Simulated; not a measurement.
# Site preference of a vacancy of B in random zinc-blende (B, In, Al)As solid solution (64 atoms)

At which site of random zinc-blende (B, In, Al)As solid solution (64 atoms) does a vacancy of B cost least, and what about the site decides it?

Program: an electronic-structure code. Level of theory: Kohn-Sham DFT, PBE, PAW (set soft_1), plane waves. Results are calculated unless marked as measured.

## 1. The structure

The cell holds 64 atoms: 10 B, 32 As, 11 Al and 11 In. Cell: a = 10.998 Å, b = 10.998 Å, c = 10.998 Å, α = 90.0°, β = 90.0°, γ = 90.0°. It derives from BAs and InAs and AlAs. Zinc-blende lattice (a = 5.499 Å, the mean of the end members), 2 x 2 x 2 cells, metal sites filled at random with 10 B, 11 In, 11 Al; every coordinate displaced by a Gaussian of 0.05 Å.

What the set-up can't give: The Brillouin zone is sampled at Γ only, in a cell whose shortest periodic width is 11 Å.

## 2. Single point at the start

A single point comes first, to see the forces before anything moves.

input.yaml

```yaml
crystal:
  lattice:
    - [10.998, 0.0, 0.0]
    - [0.0, 10.998, 0.0]
    - [0.0, 0.0, 10.998]
  atoms:
    - { symbol: B, position: [0.99977, 0.00059, 0.99581] }
    - { symbol: As, position: [0.12594, 0.12215, 0.1321] }
    - { symbol: Al, position: [0.99972, 0.24938, 0.24769] }
    - { symbol: As, position: [0.13371, 0.37042, 0.3658] }
    - { symbol: B, position: [0.24871, 0.002, 0.2539] }
    - { symbol: As, position: [0.36388, 0.12667, 0.3711] }
    - { symbol: B, position: [0.25164, 0.25167, 0.99629] }
    - { symbol: As, position: [0.37584, 0.37345, 0.13057] }
    - { symbol: Al, position: [0.00296, 0.00305, 0.49314] }
    - { symbol: As, position: [0.11875, 0.12495, 0.62451] }
    - { symbol: B, position: [0.99943, 0.25143, 0.75251] }
    - { symbol: As, position: [0.12676, 0.36697, 0.8726] }
    - { symbol: In, position: [0.25864, 0.99819, 0.75283] }
    - { symbol: As, position: [0.37143, 0.12814, 0.86771] }
    - { symbol: Al, position: [0.25044, 0.26137, 0.50211] }
    - { symbol: As, position: [0.37685, 0.37616, 0.6221] }
    - { symbol: In, position: [0.9977, 0.50065, 0.99962] }
    - { symbol: As, position: [0.13118, 0.62521, 0.13286] }
    - { symbol: In, position: [0.99507, 0.75758, 0.24519] }
    - { symbol: As, position: [0.12759, 0.87618, 0.37571] }
    - { symbol: B, position: [0.24798, 0.50288, 0.24894] }
    - { symbol: As, position: [0.37447, 0.62234, 0.37168] }
    - { symbol: Al, position: [0.24835, 0.74922, 0.00436] }
    - { symbol: As, position: [0.37797, 0.87414, 0.12352] }
    - { symbol: In, position: [0.98822, 0.49364, 0.50522] }
    - { symbol: As, position: [0.12965, 0.62296, 0.62443] }
    - { symbol: Al, position: [0.00128, 0.7422, 0.75048] }
    - { symbol: As, position: [0.12819, 0.87878, 0.87723] }
    - { symbol: Al, position: [0.25184, 0.49871, 0.74574] }
    - { symbol: As, position: [0.37152, 0.61724, 0.87104] }
    - { symbol: In, position: [0.25737, 0.75085, 0.5042] }
    - { symbol: As, position: [0.37653, 0.87372, 0.62754] }
    - { symbol: B, position: [0.51279, 0.99343, 0.99641] }
    - { symbol: As, position: [0.62647, 0.12715, 0.12697] }
    - { symbol: B, position: [0.5014, 0.24366, 0.24987] }
    - { symbol: As, position: [0.62579, 0.37597, 0.37021] }
    - { symbol: B, position: [0.74402, 0.99074, 0.24445] }
    - { symbol: As, position: [0.8724, 0.12017, 0.38118] }
    - { symbol: B, position: [0.75279, 0.2468, 0.00885] }
    - { symbol: As, position: [0.87691, 0.37679, 0.12643] }
    - { symbol: B, position: [0.4968, 0.99318, 0.49656] }
    - { symbol: As, position: [0.63054, 0.12911, 0.623] }
    - { symbol: In, position: [0.50491, 0.24224, 0.7531] }
    - { symbol: As, position: [0.62773, 0.37358, 0.87003] }
    - { symbol: Al, position: [0.75609, 0.99856, 0.7517] }
    - { symbol: As, position: [0.87047, 0.11975, 0.87888] }
    - { symbol: In, position: [0.74782, 0.25561, 0.49711] }
    - { symbol: As, position: [0.8804, 0.37567, 0.62651] }
    - { symbol: In, position: [0.49835, 0.50587, 1.0e-05] }
    - { symbol: As, position: [0.63012, 0.6305, 0.12355] }
    - { symbol: In, position: [0.49314, 0.75024, 0.25217] }
    - { symbol: As, position: [0.62302, 0.86578, 0.37299] }
    - { symbol: Al, position: [0.74842, 0.50434, 0.25801] }
    - { symbol: As, position: [0.87119, 0.62305, 0.37522] }
    - { symbol: In, position: [0.74426, 0.75515, 0.99441] }
    - { symbol: As, position: [0.87229, 0.87145, 0.13029] }
    - { symbol: In, position: [0.50251, 0.50023, 0.49823] }
    - { symbol: As, position: [0.63045, 0.62334, 0.62692] }
    - { symbol: Al, position: [0.49745, 0.74526, 0.75235] }
    - { symbol: As, position: [0.62936, 0.87878, 0.87342] }
    - { symbol: Al, position: [0.74972, 0.50332, 0.75015] }
    - { symbol: As, position: [0.8737, 0.62733, 0.87389] }
    - { symbol: Al, position: [0.74771, 0.75161, 0.50447] }
    - { symbol: As, position: [0.87172, 0.87191, 0.62479] }
kpoints:
  mp_grid: { grid: [1, 1, 1] }
hamiltonian:
  xc: pbe
  pseudopotentials: { kind: paw, paw: { folder: soft_1 } }
scf:
  occupations: { method: gaussian, width: 0.025 }
output:
  forces: true
```

Run with:

```console
$ dft run input.yaml --threads 4 --pin off --max-ram 8192MiB --backend cpu --events-out ev --progress --plain --runs-dir out
```

Numbers of over 12 decimals in the logs are rounded to 6 here.

The program printed:

```text
[...]
Pseudopotentials: kind: paw
Pseudopotential: B, paw, valence charge 3, recommended cutoff 420 eV (normal), soft_1/B.paw
Pseudopotential: As, paw, valence charge 15, recommended cutoff 420 eV (normal), soft_1/As.paw
Pseudopotential: Al, paw, valence charge 3, recommended cutoff 420 eV (normal), soft_1/Al.paw
Pseudopotential: In, paw, valence charge 13, recommended cutoff 420 eV (normal), soft_1/In.paw
[... 5 lines on functional and potentials left out ...]
Crystal: 64 atoms, lattice volume = 1330.274 Å³
Basis set: ecut = 420 eV, 25821 PW (Γ), exchange–correlation on 150×150×150 points (8 copies of the dense FFT grid, shifted against one another)
Bands: 407, of which v1, the nominal top of the filled ones, is band 343 counted from 1 (342 counted from 0)
Symmetry: 1 space group operations
Space group: P1 (ITA 1), of the structure as read, at distance tolerance 1.1e-4 Å
k-points: 1
[... 9 lines on functional and potentials left out ...]
Initial density: superposition of atomic densities (chi_scale 0.1, normalization cell, long waves kept (reshape's long-wave potential 0.36 eV rms))
Initial wavefunctions: pseudopotential atomic-orbital guess
[...]
SCF iter   1: F=—  HF=-224427.704383 eV  |F-HF|=—  |Δ(HF+E_count)|=         —  Δρ=4.09e-2  dr2=3.39e1  ethr=3.10e-3  ⟨swp⟩=6.0  Hψ=1570  notcnv=0  defer=35
preconditioner: auto → Resta (q_TF=auto, 2.443 Å⁻¹)  ε∞=3.8  [insulator: Δε(μ)=0.765 eV  Ē_g=11.719 eV  σ=0.025 eV  W_gap=1.00  n_scr=340 (ndim 8)  ℏωp=19.5 eV  f_vac=0.000  D(μ)=0.00/eV (n_scr^D=0)  ε∞_Penn≈3.8]
SCF iter   2: F=—  HF=-224422.532203 eV  |F-HF|=—  |Δ(HF+E_count)|=    5.17e0  Δρ=2.33e-2  dr2=7.10e0  ethr=3.10e-3  ⟨swp⟩=2.0  Hψ=480  notcnv=0  defer=56
SCF iter   3: F=—  HF=-224421.440175 eV  |F-HF|=—  |Δ(HF+E_count)|=    1.09e0  Δρ=6.93e-3  dr2=1.26e0  ethr=1.03e-3  ⟨swp⟩=2.0  Hψ=581  notcnv=0  defer=56
SCF iter   4: F=—  HF=-224421.305905 eV  |F-HF|=—  |Δ(HF+E_count)|=   1.34e-1  Δρ=1.97e-3  dr2=7.71e-2  ethr=1.83e-4  ⟨swp⟩=4.0  Hψ=711  notcnv=0  defer=56
SCF iter   5: F=—  HF=-224421.337866 eV  |F-HF|=—  |Δ(HF+E_count)|=   3.20e-2  Δρ=8.25e-4  dr2=1.09e-2  ethr=1.12e-5  ⟨swp⟩=2.0  Hψ=702  notcnv=0  defer=47
automatic band count: iteration 5 solves 398 bands in place of 407: the levels show a gap, and the empty bands left out lie too high to hold charge; the band table lists the bands solved (type scf.n_extra_bands for more)
SCF iter   6: F=—  HF=-224421.352417 eV  |F-HF|=—  |Δ(HF+E_count)|=   1.46e-2  Δρ=2.58e-4  dr2=1.63e-3  ethr=1.58e-6  ⟨swp⟩=2.0  Hψ=702  notcnv=0  defer=47
SCF iter   7: F=—  HF=-224421.353681 eV  |F-HF|=—  |Δ(HF+E_count)|=   1.26e-3  Δρ=9.60e-5  dr2=1.65e-4  ethr=2.37e-7  ⟨swp⟩=2.0  Hψ=694  notcnv=0  defer=47
SCF iter   8: F=—  HF=-224421.353843 eV  |F-HF|=—  |Δ(HF+E_count)|=   1.62e-4  Δρ=3.26e-5  dr2=2.25e-5  ethr=2.41e-8  ⟨swp⟩=2.0  Hψ=694  notcnv=0  defer=47
SCF iter   9: F=—  HF=-224421.353269 eV  |F-HF|=—  |Δ(HF+E_count)|=   5.74e-4  Δρ=9.35e-6  dr2=1.57e-6  ethr=3.28e-9  ⟨swp⟩=2.0  Hψ=741  notcnv=0  defer=47
SCF iter  10: F=—  HF=-224421.353271 eV  |F-HF|=—  |Δ(HF+E_count)|=   1.98e-6  Δρ=3.73e-6  dr2=2.92e-7  ethr=2.29e-10  ⟨swp⟩=2.0  Hψ=689  notcnv=0  defer=47
SCF iter  11: F=-224421.353271 eV  HF=-224421.353271 eV  |F-HF|=3.60e-8  |Δ(HF+E_count)|=   4.24e-7  Δρ=1.52e-6  dr2=6.76e-8  ethr=1.46e-11  ⟨swp⟩=4.0  Hψ=1431  notcnv=0
SCF 1 converged in 11 iterations: F = -224421.353271 eV  dr2 = 6.76e-8
[...]
SCF converged after 11 iterations
Free energy (F): -224421.353271 eV
Harris-Foulkes:  -224421.353271 eV  (|F-HF|=3.60e-8)
Internal energy: -224421.353271 eV  (E = F + TS)
E sigma→0 (E₀):  -224421.353271 eV
Fermi energy:    8.762941 eV
--- Per-component energies (eV) ---
[...]
Σ components = -224421.353271   (vs F -224421.353271, Δ=0.00e0)
--- Forces (eV/Å), atoms counted from 1 ---
  atom   1  B      0.18275056     0.08714897     0.56310864
  atom   2  As     1.44490721    -1.45928009    -2.17772945
  atom   3  Al    -0.47914590    -0.48483106     0.53595459
  atom   4  As     0.69964607     1.93184387    -1.49956730
[...]
atom  64  As     1.30509164     0.20123116     0.02425585
  max |Σ_I F_I| component: 2.16e-5 eV/Å
```

It took 14 s on 4 threads of Arm Neoverse V2, shared host; peak memory 1.7 GiB.

The r.m.s. force at the start is 1.7 eV/Å.

## 3. Relaxation

The atoms are relaxed in the fixed cell, aiming at the force tolerance of the input.

input.yaml

```yaml
crystal:
  lattice:
    - [10.998, 0.0, 0.0]
    - [0.0, 10.998, 0.0]
    - [0.0, 0.0, 10.998]
  atoms:
    [... the 64 atom lines of step 2 ...]
kpoints:
  mp_grid: { grid: [1, 1, 1] }
hamiltonian:
  xc: pbe
  pseudopotentials: { kind: paw, paw: { folder: soft_1 } }
scf:
  occupations: { method: gaussian, width: 0.025 }
output:
  forces: true
relax:
  f_tol: 0.05
  max_steps: 120
```

The program printed:

```text
[...]
Crystal: 64 atoms, lattice volume = 1330.274 Å³
Basis set: ecut = 420 eV, 25821 PW (Γ), exchange–correlation on 150×150×150 points (8 copies of the dense FFT grid, shifted against one another)
Bands: 412, of which v1, the nominal top of the filled ones, is band 343 counted from 1 (342 counted from 0)
Symmetry: 1 space group operations
[...]
k-points: 1
[...]
SCF iter   1: F=—  HF=-224427.702718 eV  |F-HF|=—  |Δ(HF+E_count)|=         —  Δρ=4.09e-2  dr2=3.39e1  ethr=3.10e-3  ⟨swp⟩=7.0  Hψ=1709  notcnv=0  defer=10
[...]
SCF iter   9: F=-224421.353270 eV  HF=-224421.353269 eV  |F-HF|=1.35e-6  |Δ(HF+E_count)|=   1.70e-5  Δρ=9.26e-6  dr2=1.52e-6  ethr=3.25e-9  ⟨swp⟩=4.0  Hψ=1234  notcnv=0
SCF 1 converged in 9 iterations: F = -224421.353270 eV  dr2 = 1.52e-6
[...]
relax step   1: F+E_penalty+E_count = -224421.35327034 eV  Δ(F+E_penalty+E_count) = +0.000e0 eV  max|allowed force component| = 6.868e0 eV/Å  Δτ_max = 0.0000 Å  (9 SCF iters, dr2 threshold 6.25e-5 eV, accepted)
[...]
relax step   2: F+E_penalty+E_count = -224433.39314808 eV  Δ(F+E_penalty+E_count) = -1.204e1 eV  max|allowed force component| = 4.055e0 eV/Å  Δτ_max = 0.1948 Å  (6 SCF iters, dr2 threshold 1.00e-4 eV, accepted)
[...]
relax step   3: F+E_penalty+E_count = -224441.15492934 eV  Δ(F+E_penalty+E_count) = -7.762e0 eV  max|allowed force component| = 1.674e0 eV/Å  Δτ_max = 0.1948 Å  (6 SCF iters, dr2 threshold 1.00e-4 eV, accepted)
relax step   4: F+E_penalty+E_count = -224444.68842505 eV  Δ(F+E_penalty+E_count) = -3.533e0 eV  max|allowed force component| = 7.088e-1 eV/Å  Δτ_max = 0.2000 Å  (6 SCF iters, dr2 threshold 1.00e-4 eV, accepted)
relax step   5: F+E_penalty+E_count = -224445.23361902 eV  Δ(F+E_penalty+E_count) = -5.452e-1 eV  max|allowed force component| = 1.991e-1 eV/Å  Δτ_max = 0.2000 Å  (6 SCF iters, dr2 threshold 8.57e-5 eV, accepted)
relax step   6: F+E_penalty+E_count = -224445.24525069 eV  Δ(F+E_penalty+E_count) = -1.163e-2 eV  max|allowed force component| = 2.036e-1 eV/Å  Δτ_max = 0.1612 Å  (7 SCF iters, dr2 threshold 3.12e-6 eV, accepted)
relax step   7: F+E_penalty+E_count = -224445.28760066 eV  Δ(F+E_penalty+E_count) = -4.235e-2 eV  max|allowed force component| = 7.241e-2 eV/Å  Δτ_max = 0.1016 Å  (6 SCF iters, dr2 threshold 3.27e-6 eV, accepted)
[...]
relax step   8: F+E_penalty+E_count = -224445.29307944 eV  Δ(F+E_penalty+E_count) = -5.479e-3 eV  max|allowed force component| = 3.371e-2 eV/Å  Δτ_max = 0.0458 Å  (7 SCF iters, accepted)
SCF converged after 7 iterations
Free energy (F): -224445.293079 eV
[...]
Internal energy: -224445.293079 eV  (E = F + TS)
E sigma→0 (E₀):  -224445.293079 eV
Fermi energy:    8.727324 eV
[...]
--- Forces (eV/Å), atoms counted from 1 ---
  atom   1  B     -0.00056467    -0.00463167    -0.00448920
  atom   2  As    -0.00307811     0.00860377     0.01549103
  atom   3  Al     0.00731206    -0.00864632    -0.00391013
  atom   4  As     0.00088759     0.00192130     0.00451792
  atom   5  B     -0.00201135    -0.00767826    -0.00239935
  atom   6  As    -0.00799206     0.00186261    -0.00632374
  atom   7  B     -0.00030275    -0.00950518     0.00218422
  atom   8  As     0.00281813     0.00296450    -0.00563743
  atom   9  Al     0.00311775     0.00399011    -0.00578609
  atom  10  As    -0.00113742     0.00261491     0.00488293
  atom  11  B     -0.00063731     0.00542837    -0.00042839
  atom  12  As     0.00990021     0.00833954    -0.00158164
  atom  13  In     0.00192704     0.00110140    -0.01760497
  atom  14  As    -0.00461422    -0.00347026     0.00594345
[...]
atom  63  Al    -0.00322166    -0.00039788    -0.00337624
  atom  64  As    -0.00029567     0.00151373    -0.00934507
  max |Σ_I F_I| component: 1.87e-5 eV/Å
--- Relaxed structure (8 steps of the walk, 8 accepted, 0 SCFs on fresh bases) ---
  F+E_penalty+E_count = -224445.29307944 eV   max|allowed force component| = 3.371e-2 eV/Å
  atoms:
    - { symbol: B, position: [1.001314, 0.019222, 1.014932] }
    - { symbol: As, position: [0.138151, 0.118432, 0.120371] }
    - { symbol: Al, position: [1.001378, 0.240968, 0.240582] }
    - { symbol: As, position: [0.137288, 0.372907, 0.354973] }
[...]
- { symbol: As, position: [0.869485, 0.884552, 0.626308] }
```

Wall time 81 s (4 threads); peak memory 1.8 GiB; 5.1 min of CPU time.

The relaxation converged after 8 steps, 23.9 eV below its start, with a largest force component of 0.034 eV/Å.

## 4. Single point at the relaxed geometry

The electronic structure is read at the final geometry, in a run of its own.

input.yaml

```yaml
crystal:
  lattice:
    - [10.998, 0.0, 0.0]
    - [0.0, 10.998, 0.0]
    - [0.0, 0.0, 10.998]
  atoms:
    - { symbol: B, position: [0.00131, 0.01922, 0.01493] }
    - { symbol: As, position: [0.13815, 0.11843, 0.12037] }
    - { symbol: Al, position: [0.00138, 0.24097, 0.24058] }
    - { symbol: As, position: [0.13729, 0.37291, 0.35497] }
    - { symbol: B, position: [0.26257, 0.01694, 0.23704] }
    - { symbol: As, position: [0.38747, 0.11628, 0.35507] }
    [... 52 atom lines left out ...]
    - { symbol: Al, position: [0.5042, 0.76313, 0.74703] }
    - { symbol: As, position: [0.58651, 0.91894, 0.88422] }
    - { symbol: Al, position: [0.7607, 0.4803, 0.75487] }
    - { symbol: As, position: [0.87219, 0.62613, 0.86467] }
    - { symbol: Al, position: [0.74463, 0.75898, 0.49848] }
    - { symbol: As, position: [0.86949, 0.88455, 0.62631] }
kpoints:
  mp_grid: { grid: [1, 1, 1] }
hamiltonian:
  xc: pbe
  pseudopotentials: { kind: paw, paw: { folder: soft_1 } }
scf:
  occupations: { method: gaussian, width: 0.025 }
output:
  forces: true
  stress: true
  populations: true
  dos:
    method: { smearing: { sigma: 0.08 } }
    de: 0.1
    projected: { site_lists: { Al: [Al], As: [As], B: [B], In: [In] } }
  eigenvalues: true
  write_density: true
  write_potential: true
  volumetric_format: npy
```

The program printed:

```text
[...]
Crystal: 64 atoms, lattice volume = 1330.274 Å³
Basis set: ecut = 420 eV, 25821 PW (Γ), exchange–correlation on 150×150×150 points (8 copies of the dense FFT grid, shifted against one another)
Bands: 412, of which v1, the nominal top of the filled ones, is band 343 counted from 1 (342 counted from 0)
Symmetry: 1 space group operations
[...]
k-points: 1
[...]
SCF iter   1: F=—  HF=-224453.156836 eV  |F-HF|=—  |Δ(HF+E_count)|=         —  Δρ=4.23e-2  dr2=3.60e1  ethr=3.10e-3  ⟨swp⟩=6.0  Hψ=1595  notcnv=0  defer=41
[...]
SCF iter  11: F=-224445.293081 eV  HF=-224445.293081 eV  |F-HF|=1.40e-8  |Δ(HF+E_count)|=   2.09e-7  Δρ=1.51e-6  dr2=6.61e-8  ethr=1.46e-11  ⟨swp⟩=18.0  Hψ=4317  notcnv=0
SCF 1 converged in 11 iterations: F = -224445.293081 eV  dr2 = 6.61e-8
[...]
SCF converged after 11 iterations
Free energy (F): -224445.293081 eV
[...]
Internal energy: -224445.293081 eV  (E = F + TS)
E sigma→0 (E₀):  -224445.293081 eV
Fermi energy:    8.727335 eV
[...]
--- Forces (eV/Å), atoms counted from 1 ---
  atom   1  B      0.00011595    -0.00477369    -0.00439049
  atom   2  As    -0.00286669     0.00873634     0.01542059
  atom   3  Al     0.00741758    -0.00840271    -0.00402226
  atom   4  As     0.00042829     0.00092536     0.00536536
  atom   5  B     -0.00238021    -0.00826367    -0.00185212
  atom   6  As    -0.00795680     0.00211886    -0.00656928
  atom   7  B     -0.00075181    -0.00904794     0.00137059
  atom   8  As     0.00285144     0.00218746    -0.00570485
  atom   9  Al     0.00331312     0.00403398    -0.00607114
  atom  10  As    -0.00153627     0.00224702     0.00471012
  atom  11  B     -0.00028764     0.00588753    -0.00031440
  atom  12  As     0.01016147     0.00863551    -0.00073962
  atom  13  In     0.00227629     0.00111873    -0.01739564
  atom  14  As    -0.00510997    -0.00347116     0.00636975
[...]
atom  63  Al    -0.00316819    -0.00089947    -0.00377735
  atom  64  As    -0.00068048     0.00204469    -0.00944087
  max |Σ_I F_I| component: 4.91e-5 eV/Å
--- Stress (GPa, compression-positive) ---
        3.464723       0.163114      -0.001855
        0.163119       4.292121       0.214715
       -0.001847       0.214713       3.723183
  P = ⅓ Tr σ = 3.8267 GPa (38.267 kbar)
--- Band table (eV) ---
[...]
--- Löwdin populations: 64 sites ---
  site symbol       q [e]
     0      B      3.4412
     1     As     14.6678
     2     Al      2.6661
[...]
63     As     15.3631
  spilling = 0.002174 (of n_electrons = 686.000000)
```

Run time: 25 s. Hardware: 4 threads; peak memory 1.8 GiB.

Numbers from this run:

- free energy: -224445.2931 eV
- free energy per atom: -3506.9577 eV/atom
- SCF cycles: 11
- pressure: 3.827 GPa
- r.m.s. force component: 0.00691 eV/Å
- longest force: 0.04589 eV/Å
- Fermi energy: 8.727 eV
- gap (highest filled to lowest empty level): 0.5876 eV
- spilling of the projection: 0.002174

(Continued in part 2 of 3.)

[Logs are printed without paths, hosts, clocks, repeated set-up lines and the standing remarks that a program may print on its own settings, such as how far it seeks lower states.]

[Hosts, paths, dates, database ids (printed as entryN), source tags and the programs' standing remarks are cut or masked in the printed files.]
